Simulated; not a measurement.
Entries from a set of simulations; values are calculated unless marked as measured.

## Cd3Cu, from a guessed structure to a relaxed one

Symmetry: Fm-3m, No. 225, cubic system. The conventional cell has a = 6.735 Å, b = 6.735 Å, c = 6.735 Å, α = 90.00°, β = 90.00°, γ = 90.00°. Nearest to Cd lie 8 Cd at 2.92 Å. Nearest to Cd lie 4 Cd at 2.92 Å and 4 Cu at 2.92 Å. Nearest to Cu lie 8 Cd at 2.92 Å. Farther neighbours are not listed.

```xyz
4
Lattice="0.0000 3.3675 3.3675 3.3675 0.0000 3.3675 3.3675 3.3675 0.0000" Properties=species:S:1:pos:R:3 pbc="T T T"
Cd    3.3675    3.3675    3.3675
Cd    5.0513    5.0513    5.0513
Cd    1.6838    1.6838    1.6838
Cu    0.0000    0.0000    0.0000
```

```yaml
method: DFT, PBE, plane-wave PAW, files of the set soft_1, scalar-relativistic, ferromagnetic start, cell and ions relaxed at zero pressure; PAW set soft_1
program: unnamed code
settings: cutoff 420 eV, 7×7×7 k-mesh, Fermi-Dirac occupations, smearing width 0.05 eV, collinear spin, PAW set soft 1, starting moments 0 0 0 0.6 μB
cost: 1 run, 7.5 s in all on 4 threads of Intel Xeon Platinum 8259CL at 2.50GHz (Skylake/Cascade Lake), shared host (the runs of this entry)
notes: The program’s warnings: seeded moment not kept.
space_group_relaxed: Fm-3m
conventional_cell: a = 6.735, b = 6.735, c = 6.735 Å; α = 90.0°, β = 90.0°, γ = 90.0°
volume_per_atom: 19.09 Å³ (guess 18.92)
total_moment: 0.00 μB in the cell of 4 atoms
```

Cd3Cu relaxes to Fm-3m with a = 6.735, b = 6.735 and c = 6.735 Å. The guessed volume was near the relaxed one.

[Logs are printed without paths, hosts, clocks, repeated set-up lines and the standing remarks that a program may print on its own settings, such as how far it seeks lower states.]

[Hosts, paths, dates, database ids (printed as entryN), source tags and the programs' standing remarks are cut or masked in the printed files.]
